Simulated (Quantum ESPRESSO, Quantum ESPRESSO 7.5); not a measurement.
## 1T-PbI2, 1 layer: a series in biaxial strain

What law, if any, do the results for 1T-PbI2, 1 layer follow against biaxial strain?

Method: plane-wave DFT, PBE, GBRV ultrasoft pseudopotentials, in Quantum ESPRESSO 7.5.

## 1. Starting point

The cell holds 3 atoms: 2 I and 1 Pb. Cell: a = 4.660 Å, b = 4.660 Å, c = 16.789 Å, α = 90.0°, β = 90.0°, γ = 120.0°. It derives from PbI2. Vacuum lies along c.

Set-up: Cell and atoms are first relaxed; each strained cell is then held and the atoms relax in it. A periodic run with 15 Å of vacuum in the starting cell gives the vacuum levels, and bands follow along a path. The bands are repeated with spin-orbit coupling and fully relativistic files.

Members -2, -1, 0, 1 and 2 took the same steps and show in the table alone.

## 2. Relaxing cell and ions of the reference

What the set-up leaves free in this member is relaxed.

The input, ref.relax.in:

```
&control
  prefix = 'ref.relax'
  outdir = './out'
  pseudo_dir = './pseudo'
  nstep = 80
  forc_conv_thr = 0.0004
  calculation = 'vc-relax'
  etot_conv_thr = 1e-06
/
&system
  ibrav = 0
  nat = 3
  ntyp = 2
  ecutwfc = 50
  ecutrho = 250
  occupations = 'smearing'
  smearing = 'fd'
  degauss = 0.004
/
&electrons
  conv_thr = 1e-09
  mixing_beta = 0.4
  electron_maxstep = 120
  mixing_mode = 'plain'
/
&ions
/
&cell
  cell_dofree = '2Dxy'
  press_conv_thr = 0.3
/
ATOMIC_SPECIES
  I   126.9045  i_pbe_v1.uspp.F.UPF
  Pb  207.2000  pb_pbe_v1.uspp.F.UPF
CELL_PARAMETERS angstrom
  4.66000000000000 0.00000000000000 0.00000000000000
  -2.33000000000000 4.03567838163548 0.00000000000000
  0.00000000000000 0.00000000000000 16.78885438199983
ATOMIC_POSITIONS crystal
  I   0.666666666700 0.333333333300 0.446724941997
  Pb  0.000000000000 0.000000000000 0.500000000000
  I   0.333333333300 0.666666666700 0.553275058003
K_POINTS automatic
  6 6 1 0 0 0
```

Run with:

```
$ OMP_NUM_THREADS=1 mpirun -n 4 pw.x -nk 2 -in ref.relax.in > ref.relax.out
```

Log:

```text
Program PWSCF v.7.5 starts
[citation notice left out]

     Parallel version (MPI & OpenMP), running on       4 processor cores
     Number of MPI processes:                 4
     Threads/MPI process:                     1

     MPI processes distributed on     1 nodes
[...]
Current dimensions of program PWSCF are:
     Max number of different atomic species (ntypx) = 10
     Max number of k-points (npk) =  40000
     Max angular momentum in pseudopotentials (lmaxx) =  4
     Message from routine setup:
     using ibrav=0 with symmetry is DISCOURAGED, use correct ibrav instead

     K-points division:     npool     =       2
     R & G space division:  proc/nbgrp/npool/nimage =       2
     Subspace diagonalization in iterative solution of the eigenvalue problem:
     a serial algorithm will be used

     Parallelization info
     --------------------
     sticks:   dense  smooth     PW     G-vecs:    dense   smooth      PW
     Min         672     534    150                71110    50850    7736
     Max         673     535    151                71117    50861    7749
     Sum        1345    1069    301               142227   101711   15485

     Using Slab Decomposition

     bravais-lattice index     =            0
     lattice parameter (alat)  =       8.8061  a.u.
     unit-cell volume          =    2130.6893 (a.u.)^3
     number of atoms/cell      =            3
     number of atomic types    =            2
     number of electrons       =        28.00
     number of Kohn-Sham states=           18
     kinetic-energy cutoff     =      50.0000  Ry
     charge density cutoff     =     250.0000  Ry
     scf convergence threshold =      1.0E-09
     mixing beta               =       0.4000
     number of iterations used =            8  plain     mixing
     energy convergence thresh.=      1.0E-06
     force convergence thresh. =      4.0E-04
     press convergence thresh. =      3.0E-01
     Exchange-correlation= SLA  PW   PBE  PBE
                           (   1   4   3   4   0   0   0)
     nstep                     =           80

     celldm(1)=   8.806124  celldm(2)=   0.000000  celldm(3)=   0.000000
     celldm(4)=   0.000000  celldm(5)=   0.000000  celldm(6)=   0.000000

     crystal axes: (cart. coord. in units of alat)
               a(1) = (   1.000000   0.000000   0.000000 )
               a(2) = (  -0.500000   0.866025   0.000000 )
               a(3) = (   0.000000   0.000000   3.602758 )

     reciprocal axes: (cart. coord. in units 2 pi/alat)
               b(1) = (  1.000000  0.577350 -0.000000 )
               b(2) = (  0.000000  1.154701  0.000000 )
               b(3) = (  0.000000 -0.000000  0.277565 )

     PseudoPot. # 1 for I  read from file:
     ./pseudo/i_pbe_v1.uspp.F.UPF
     Pseudo is Ultrasoft + core correction, Zval =  7.0
     Generated by new atomic code, or converted to UPF format
     Using radial grid of  893 points,  6 beta functions with:
                l(1) =   0
                l(2) =   0
                l(3) =   1
                l(4) =   1
                l(5) =   2
                l(6) =   2
     Q(r) pseudized with  8 coefficients,  rinner =    1.500   1.500   1.500
                                                       1.500   1.500

     PseudoPot. # 2 for Pb read from file:
     ./pseudo/pb_pbe_v1.uspp.F.UPF
     Pseudo is Ultrasoft + core correction, Zval = 14.0
     Generated by new atomic code, or converted to UPF format
     Using radial grid of  899 points,  6 beta functions with:
                l(1) =   0
                l(2) =   0
                l(3) =   1
                l(4) =   1
                l(5) =   2
                l(6) =   2
     Q(r) pseudized with  6 coefficients,  rinner =    1.000   1.000   1.000
                                                       1.000   1.000

     atomic species   valence    mass     pseudopotential
     I                 7.00   126.90450     I ( 1.00)
     Pb               14.00   207.20000     Pb( 1.00)

     12 Sym. Ops., with inversion, found

   Cartesian axes

     site n.     atom                  positions (alat units)
         1        I      tau(   1) = (   0.5000000   0.2886751   1.6094421  )
         2        Pb     tau(   2) = (   0.0000000   0.0000000   1.8013792  )
         3        I      tau(   3) = (  -0.0000000   0.5773503   1.9933164  )

     number of k points=     7  Fermi-Dirac smearing, width (Ry)=  0.0040
                       cart. coord. in units 2pi/alat
        k(    1) = (   0.0000000   0.0000000   0.0000000), wk =   0.0555556
        k(    2) = (   0.0000000   0.1924501   0.0000000), wk =   0.3333333
        k(    3) = (   0.0000000   0.3849002   0.0000000), wk =   0.3333333
        k(    4) = (   0.0000000  -0.5773503   0.0000000), wk =   0.1666667
        k(    5) = (   0.1666667   0.2886751   0.0000000), wk =   0.3333333
        k(    6) = (   0.1666667   0.4811252   0.0000000), wk =   0.6666667
        k(    7) = (   0.3333333   0.5773503   0.0000000), wk =   0.1111111

     Dense  grid:   142227 G-vectors     FFT dimensions: (  45,  45, 160)

     Smooth grid:   101711 G-vectors     FFT dimensions: (  40,  40, 144)

     Estimated max dynamical RAM per process >     171.09 MB

     Estimated total dynamical RAM >     649.64 MB

     Check: negative core charge=   -0.000002

     Initial potential from superposition of free atoms

     starting charge      27.9974, renormalised to      28.0000

     negative rho (up, down):  1.882E-02 0.000E+00
     Starting wfcs are   17 randomized atomic wfcs +    1 random wfcs

     total cpu time spent up to now is        1.1 secs

     per-process dynamical memory:    59.3 Mb

     Self-consistent Calculation

     iteration #  1     ecut=    50.00 Ry     beta= 0.40
     Davidson diagonalization with overlap
     ethr =  1.00E-02,  avg # of iterations =  5.3

     Threshold (ethr) on eigenvalues was too large:
     Diagonalizing with lowered threshold

     Davidson diagonalization with overlap
     ethr =  1.20E-04,  avg # of iterations =  3.9

     negative rho (up, down):  1.870E-02 0.000E+00

     total cpu time spent up to now is        3.5 secs

     total energy              =    -295.32003062 Ry
     estimated scf accuracy    <       0.03300623 Ry

     iteration #  2     ecut=    50.00 Ry     beta= 0.40
[...]
negative rho (up, down):  1.884E-02 0.000E+00

[...]
total energy              =    -295.32400821 Ry
     estimated scf accuracy    <       0.00317651 Ry

     iteration #  3     ecut=    50.00 Ry     beta= 0.40
[...]
-2.412577860   4.178707431   0.000000000
   0.000000000   0.000000000  16.788854382

ATOMIC_POSITIONS (crystal)
I                0.6666666667        0.3333333333        0.4358576195
Pb              -0.0000000000       -0.0000000000        0.5000000000
I                0.3333333333        0.6666666667        0.5641423805

[...]
NEW-OLD atomic charge density approx. for the potential
     New effective cutoffs (rho, wfc):  249.21   49.86

     Check: negative core charge=   -0.000002

     negative rho (up, down):  1.956E-02 0.000E+00

     total cpu time spent up to now is       32.7 secs

     per-process dynamical memory:    66.4 Mb

     Self-consistent Calculation

     iteration #  1     ecut=    50.00 Ry     beta= 0.40
     Davidson diagonalization with overlap
     ethr =  1.00E-06,  avg # of iterations = 12.0

     negative rho (up, down):  1.933E-02 0.000E+00

     total cpu time spent up to now is       35.3 secs

     total energy              =    -295.48803969 Ry
     estimated scf accuracy    <       0.00086824 Ry

[...]
iteration #  9     ecut=    50.00 Ry     beta= 0.40
[...]
negative rho (up, down):  1.902E-02 0.000E+00

[...]
End of self-consistent calculation

[...]
the Fermi energy is    -0.8540 ev

!    total energy              =    -295.48819235 Ry
     estimated scf accuracy    <          5.0E-10 Ry
     smearing contrib. (-TS)   =      -0.00000000 Ry
     internal energy E=F+TS    =    -295.48819235 Ry

     The total energy is F=E-TS. E is the sum of the following terms:
     one-electron contribution =    -505.11834080 Ry
     hartree contribution      =     260.57343558 Ry
     xc contribution           =    -160.48801933 Ry
     ewald contribution        =     109.54473220 Ry

     convergence has been achieved in   9 iterations

     negative rho (up, down):  1.902E-02 0.000E+00

     Forces acting on atoms (cartesian axes, Ry/au):

     atom    1 type  1   force =     0.00000000    0.00000000   -0.09371502
     atom    2 type  2   force =    -0.00000000    0.00000000    0.00000000
     atom    3 type  1   force =    -0.00000000   -0.00000000    0.09371502

     Total force =     0.132533     Total SCF correction =     0.000015

     Computing stress (Cartesian axis) and pressure

     negative rho (up, down):  1.902E-02 0.000E+00
          total   stress  (Ry/bohr**3)                   (kbar)     P=       39.65
   0.00032097  -0.00000000   0.00000000           47.22       -0.00        0.00
  -0.00000000   0.00032097   0.00000000           -0.00       47.22        0.00
  -0.00000000  -0.00000000   0.00016660           -0.00       -0.00       24.51

     Energy error            =      7.1E-02 Ry
     Gradient error          =      9.4E-02 Ry/Bohr
     Cell gradient error     =      4.7E+01 kbar

     number of scf cycles    =   3
     number of bfgs steps    =   2

     enthalpy           old  =    -295.4171484087 Ry
     enthalpy           new  =    -295.4881923501 Ry

     CASE: enthalpy          _new < enthalpy          _old

     new trust radius        =       0.2708988338 bohr
     new conv_thr            =       0.0000000010 Ry

     new unit-cell volume =   2395.27266 a.u.^3 (   354.94279 Ang^3 )
     density =      2.15675 g/cm^3

CELL_PARAMETERS (angstrom)
   4.940868905   0.000000000   0.000000000
  -2.470434453   4.278917989   0.000000000
   0.000000000   0.000000000  16.788854382

ATOMIC_POSITIONS (crystal)
I                0.6666666667        0.3333333333        0.4273190089
Pb              -0.0000000000       -0.0000000000        0.5000000000
I                0.3333333333        0.6666666667        0.5726809911

[...]
NEW-OLD atomic charge density approx. for the potential
     New effective cutoffs (rho, wfc):  249.01   49.77

     Check: negative core charge=   -0.000002

     negative rho (up, down):  1.920E-02 0.000E+00

     total cpu time spent up to now is       48.6 secs

     per-process dynamical memory:    66.4 Mb

[...]
!    total energy              =    -295.55327744 Ry
[...]
Total force =     0.078554     Total SCF correction =     0.000032
[...]
number of bfgs steps    =   3
[...]
new trust radius        =       0.3295342288 bohr
[...]
!    total energy              =    -295.58770977 Ry
[...]
Total force =     0.031279     Total SCF correction =     0.000055
[...]
number of bfgs steps    =   4
[...]
new trust radius        =       0.1497640831 bohr
[...]
!    total energy              =    -295.59231961 Ry
[...]
Total force =     0.015123     Total SCF correction =     0.000021
[...]
number of bfgs steps    =   5
[...]
new trust radius        =       0.0637365745 bohr
[...]
!    total energy              =    -295.59299288 Ry
[...]
Total force =     0.009437     Total SCF correction =     0.000002
[...]
number of bfgs steps    =   6
[...]
new trust radius        =       0.0399127095 bohr
[...]
!    total energy              =    -295.59341352 Ry
[...]
Total force =     0.006740     Total SCF correction =     0.000005
[...]
number of bfgs steps    =   7
[...]
new trust radius        =       0.0439039805 bohr
[...]
!    total energy              =    -295.59403426 Ry
[...]
Total force =     0.004434     Total SCF correction =     0.000003
[...]
number of bfgs steps    =   8
[...]
new trust radius        =       0.0658559707 bohr
[...]
!    total energy              =    -295.59514672 Ry
[...]
Total force =     0.001543     Total SCF correction =     0.000003
[...]
number of bfgs steps    =   9
[...]
new trust radius        =       0.0987839561 bohr
[...]
!    total energy              =    -295.59696643 Ry
[...]
Total force =     0.002122     Total SCF correction =     0.000001
[...]
number of bfgs steps    =  10
[...]
new trust radius        =       0.1481759342 bohr
[...]
!    total energy              =    -295.59971574 Ry
[...]
Total force =     0.006866     Total SCF correction =     0.000002
[...]
number of bfgs steps    =  11
[...]
new trust radius        =       0.2222639013 bohr
[...]
!    total energy              =    -295.60281389 Ry
[...]
Total force =     0.011536     Total SCF correction =     0.000018
[...]
number of bfgs steps    =  12
[...]
new trust radius        =       0.3333958519 bohr
[...]
!    total energy              =    -295.60562301 Ry
[...]
Total force =     0.013796     Total SCF correction =     0.000007
[...]
number of bfgs steps    =  13
[...]
new trust radius        =       0.1034384317 bohr
[...]
!    total energy              =    -295.60691046 Ry
[...]
Total force =     0.007985     Total SCF correction =     0.000005
[...]
number of bfgs steps    =  14
[...]
new trust radius        =       0.0804467486 bohr
[...]
Self-consistent Calculation

     iterati
[key lines of the parts left out:]
the Fermi energy is    -1.1572 ev
convergence has been achieved in   8 iterations
```

Run time: 4.9 min. Hardware: 4 MPI ranks of Arm Neoverse V1, shared host; peak memory 0.79 GiB.

Step by step:

```csv
step,energy less that of the first step (eV),largest force (eV/Å),volume (Å³)
1,0.0000,4.2213,315.74
2,-1.2588,3.2603,326.95
3,-2.2254,2.4095,338.51
4,-3.1109,1.4281,354.94
5,-3.5794,0.5687,373.83
6,-3.6421,0.2749,381.38
7,-3.6512,0.1716,383.55
8,-3.6570,0.1225,383.69
9,-3.6654,0.0806,382.73
10,-3.6805,0.0281,380.04
11,-3.7053,0.0386,374.43
12,-3.7427,0.1248,363.81
13,-3.7849,0.2097,347.67
14,-3.8231,0.2508,324.15
15,-3.8406,0.1452,317.02
16,-3.8472,0.0078,315.72
17,-3.8473,0.0005,316.49
18,-3.8473,0.0000,316.47
19,-3.8473,0.0001,316.47
```

| cell as run | before | after | change |
| --- | --- | --- | --- |
| a (Å) | 4.660 | 4.665 | +0.1 % |
| b (Å) | 4.660 | 4.665 | +0.1 % |

The atoms that moved most (Å, along periodic axes as changes of fractional coordinates times the final cell, across vacuum about the mean position):

```
atom     dx     dy      dz  length
  I3  0.000  0.000   0.968   0.968
  I1  0.000  0.000  -0.968   0.968
```

The relaxed structure:

```xyz
3
Lattice="4.6655 0.0000 0.0000 -2.3327 4.0404 0.0000 0.0000 0.0000 16.7889" Properties=species:S:1:pos:R:3
I     2.3327    1.3468    6.5324
Pb    0.0000    0.0000    8.3944
I     0.0000    2.6936   10.2565
```

 The last row is no step: it is a fresh SCF in the final cell with a new plane-wave basis, -0 meV from the row before.

Read from the output:

| Property | Result |
| --- | --- |
| free energy | -4021.9436 eV |
| Fermi energy | -1.175 eV |

[end of part 1 of 9]

[Logs are printed without paths, hosts, clocks, repeated set-up lines and the standing remarks that a program may print on its own settings, such as how far it seeks lower states.]

[Hosts, paths, dates, database ids (printed as entryN), source tags and the programs' standing remarks are cut or masked in the printed files.]

[Maps of the electrostatic potential energy from the unnamed code leave out the sawtooth potential of an applied field or a dipole correction, so their vacuum need not be flat; planar profiles and work functions include it.]
